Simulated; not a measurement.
An input for the program (SnSeS (1T monolayer (Janus))):

```yaml
crystal:
  lattice:
    - [3.7883324457, 0.0, 0.0]
    - [-1.8941662229, 3.280792136, 0.0]
    - [0.0, 0.0, 29.3]
  atoms:
    - { symbol: Sn, position: [0.0, 0.0, 0.5026720531] }
    - { symbol: S, position: [0.3333333333, 0.6666666667, 0.5523797942] }
    - { symbol: Se, position: [0.6666666667, 0.3333333333, 0.4476202058] }
  periodic: [true, true, false]
kpoints:
  mp_grid: { grid: [6, 6, 1] }
  band_path:
    path: [[0.0, 0.0, 0.0], [0.5, 0.0, 0.0], [0.3333333333, 0.3333333333, 0.0]]
    npoints: 1
hamiltonian:
  xc: hse06
  pseudopotentials: { kind: paw, paw: { folder: soft_1 } }
scf:
  occupations: { method: fixed }
  n_extra_bands: 5
  convergence: { dr2_threshold: 1.0e-10 }
output:
  eigenvalues: true
  write_density: true
  write_potential: true
  elf: true
  volumetric_format: npy
```

```sh
dft run input.yaml --threads 8 --pin off --max-ram 17510MiB --backend cpu --events-out ev --progress --plain --runs-dir out
```

Estimate wall time and host memory on 8 threads of Arm Neoverse V1, shared host.

It took 44 s; on shared hardware allow 22 s to 89 s. Peak host memory was 5.3 GiB. The sizes that set the cost: 7093 plane waves a state, 7 irreducible k points and 19 SCF cycles.

Exact exchange couples every pair of k points and filled bands, so it costs far more than a semilocal run.

[Paths, hosts, dates, memory and timing lines, banners, echoed tables and standing remarks are left out of the program output.]

[Logs are printed without paths, hosts, clocks, repeated set-up lines and the standing remarks that a program may print on its own settings, such as how far it seeks lower states.]

[Runs of the session that timed out or met a known fault of the program may be left out.]

[Cells called generated may have been cut or substituted from an entry of the Crystallography Open Database or the Materials Project.]

[Hosts, paths, dates, database ids (printed as entryN), source tags and the programs' standing remarks are cut or masked in the printed files.]
